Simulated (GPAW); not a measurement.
## BN in line between two Nb chains: current against bias, fitted and tested on a withheld row

System: BN in line between two Nb chains, 16 Nb, 1 B and 1 N in the cell. Cell as run: a = 9.000, b = 9.000, c = 40.146 Å, angles 90.0, 90.0, 90.0°, 18 atoms. From the study “Ballistic transport through BN in line between two Nb chains, from relaxation to T(E)”.

Method: GPAW LCAO, PAW setups; relaxation of the junction within the symmetry of its start, lead ends held; GPAW LCAO, PAW setups; Landauer transmission from Green's functions with principal layers (ASE), zero bias (GPAW 26.7.0). Settings shared by all rows: DZP basis, PBE, grid spacing 0.18 Å, smearing width 0.1 eV, energies (-2, 2, 0.025) eV, broadening 0.0001 eV, 1×1×2 SCF mesh, 10 k-points along the leads, period 11.75 Å, temperature 300 K. The leads kept an estimated spacing and the cell its length, so the junction may be under some tension or compression. The geometry comes from the orbital basis, which tends to overbind, and kept the symmetry of the start, so a structure of lower symmetry may lie lower. The run had no spin polarisation, so a magnetic state, which chains and small molecules with open shells often have, wasn't tested. The currents use the zero-bias T(E) throughout, which holds only while the bias is small against the distance to the nearest feature.

Current through one cell, from the zero-bias transmission. not self-consistent under bias; the bias window is split evenly.

Results; the value marked ? is withheld:

```csv
bias (V),current (μA)
0.1,2.44
0.2,4.87
0.5,12.12
1,23.80
1.5,?
2,46.98
```

Fit the rows given and predict the current at bias = 1.5 V.

**Law.** With a transmission fixed at zero bias and a window split evenly, the current is odd in the bias: the first term is the conductance and the next ones follow the change of the transmission across the window. In symbols, I = c1 V + c3 V³ + c5 V⁵, with current in μA.

**Fit.** Least squares on 5 rows gives c1 = 24.4093, c3 = -0.73516 and c5 = 0.12634.

```
bias (V)  computed     fit  computed − fit
     0.1      2.44   2.440           0.000
     0.2      4.87   4.876          -0.006
     0.5     12.12  12.117           0.003
       1     23.80  23.800           0.000
       2     46.98  46.980           0.000
```

In this fit the linear term is a conductance of 0.315 G₀ (G₀ = 77.48 μS).

**Prediction.** At bias = 1.5 V the law predicts 35.092 μA. The computed value is 35.10 μA, 0.008 above the prediction (under 0.1 % of it). The row lies between fitted rows, so this is an interpolation. The miss is 2.5 times the rms residual of the fit, 0.003.

Measured cost: 9.3 min on 1 thread of Arm Neoverse V1, shared host (GPAW, transmission, PBE, LCAO, Nb16BN, 18 atoms, k-mesh 1×1×2, basis dzp, transverse mesh 1×1).

[Logs are printed without paths, hosts, clocks, repeated set-up lines and the standing remarks that a program may print on its own settings, such as how far it seeks lower states.]

[Hosts, paths, dates, database ids (printed as entryN), source tags and the programs' standing remarks are cut or masked in the printed files.]
